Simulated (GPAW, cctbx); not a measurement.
# Reading charge transfer from structure factors

ZrTa3C4, Pm-3m (no. 221), a = 4.5253 Å, b = 4.5253 Å, c = 4.5253 Å, α = 90.00°, β = 90.00°, γ = 90.00°.

| atom | mult. | x | y | z |
| --- | --- | --- | --- | --- |
| Ta1 | 3 | 0 | 0 | 1/2 |
| Zr1 | 1 | 1/2 | 1/2 | 1/2 |
| C1 | 3 | 1/2 | 0 | 1/2 |
| C2 | 1 | 0 | 0 | 0 |

The cell is our own: ordered rocksalt alloy in the eight-atom cube, 3 of 4 Zr sites given to Ta.

Absolute values of the static structure factors of the conventional cell from DFT (PBE, GPAW) against free spherical atoms, in electrons:

```
hkl  d (Å)  free atoms  crystal
010  4.525       32.20    32.03
011  3.200       31.29    31.22
111  2.613      203.62   202.14
020  2.263      223.88   224.45
021  2.024       29.03    29.01
121  1.847       28.41    28.38
022  1.600      197.96   197.97
122  1.508       26.73    26.74
030  1.508       26.73    26.71
031  1.431       26.23    26.24
```

**Question.** Which way does charge move, and which reflections show it best?

Project each element's phase sum on the total phase. |F| rises if density moves to atoms that scatter in phase and falls if it moves to atoms that scatter against it; the rule is for low angles, since changes of shape take over beyond. Where all elements are in phase the terms compete, and the compactness of the donor's and the acceptor's density matters too.

| hkl | Ta in phase | Zr in phase | C in phase | change (e) | (%) |
| --- | --- | --- | --- | --- | --- |
| 010 | +1.0 | -1.0 | 0.0 | -0.17 | -0.5 |
| 011 | +1.0 | -1.0 | 0.0 | -0.07 | -0.2 |
| 111 | +3.0 | +1.0 | -4.0 | -1.48 | -0.7 |
| 020 | +3.0 | +1.0 | +4.0 | +0.58 | +0.3 |
| 021 | +1.0 | -1.0 | 0.0 | -0.03 | -0.1 |
| 121 | +1.0 | -1.0 | 0.0 | -0.03 | -0.1 |
| 022 | +3.0 | +1.0 | +4.0 | +0.01 | 0.0 |
| 122 | +1.0 | -1.0 | 0.0 | +0.01 | 0.0 |

Low-angle reflections that set elements apart and change by more than 0.05 e: 010, 011 and 111 (021 and 121 hardly move and tell little). The signs fit a gain of density on C and a loss on Ta and Zr. The best witness is 111, -0.7 %, where C enters with -4.0. The real-space density agrees: Voronoi charges Ta +0.53, Zr +0.35, C -0.48 e. The shortest bond, Ta–C, has Δρ = +0.03 e/Å³ at its midpoint, low for a shared bond; with the charge transfer this is a polar contact.

Measured cost of the runs behind these results (ZrTa3C4), on shared hosts:

| program | run | level | atoms | k-mesh | cutoff | hardware | wall time |
| --- | --- | --- | --- | --- | --- | --- | --- |
| GPAW | relaxation | PBE | 8 | 5×5×5 | 650 eV | 4 MPI ranks of Intel Xeon at 2.60GHz (Ice Lake) | 31 s |
| GPAW | SCF and density | PBE | 8 | 7×7×7 | 600 eV | 4 MPI ranks of Intel Xeon at 2.60GHz (Ice Lake) | 27 s |
| cctbx | structure factors | – | – | – | – | 1 thread of Intel Xeon at 2.60GHz (Ice Lake) | 0.3 s |

Each time is that of one step. Some steps read the files of earlier runs, which need not all be listed here.

[Outputs are excerpts: Python notices, other lines and further rows are left out; steps that failed or that the build refused (PBEsol, TPSS) are not shown.]

[Logs are printed without paths, hosts, clocks, repeated set-up lines and the standing remarks that a program may print on its own settings, such as how far it seeks lower states.]
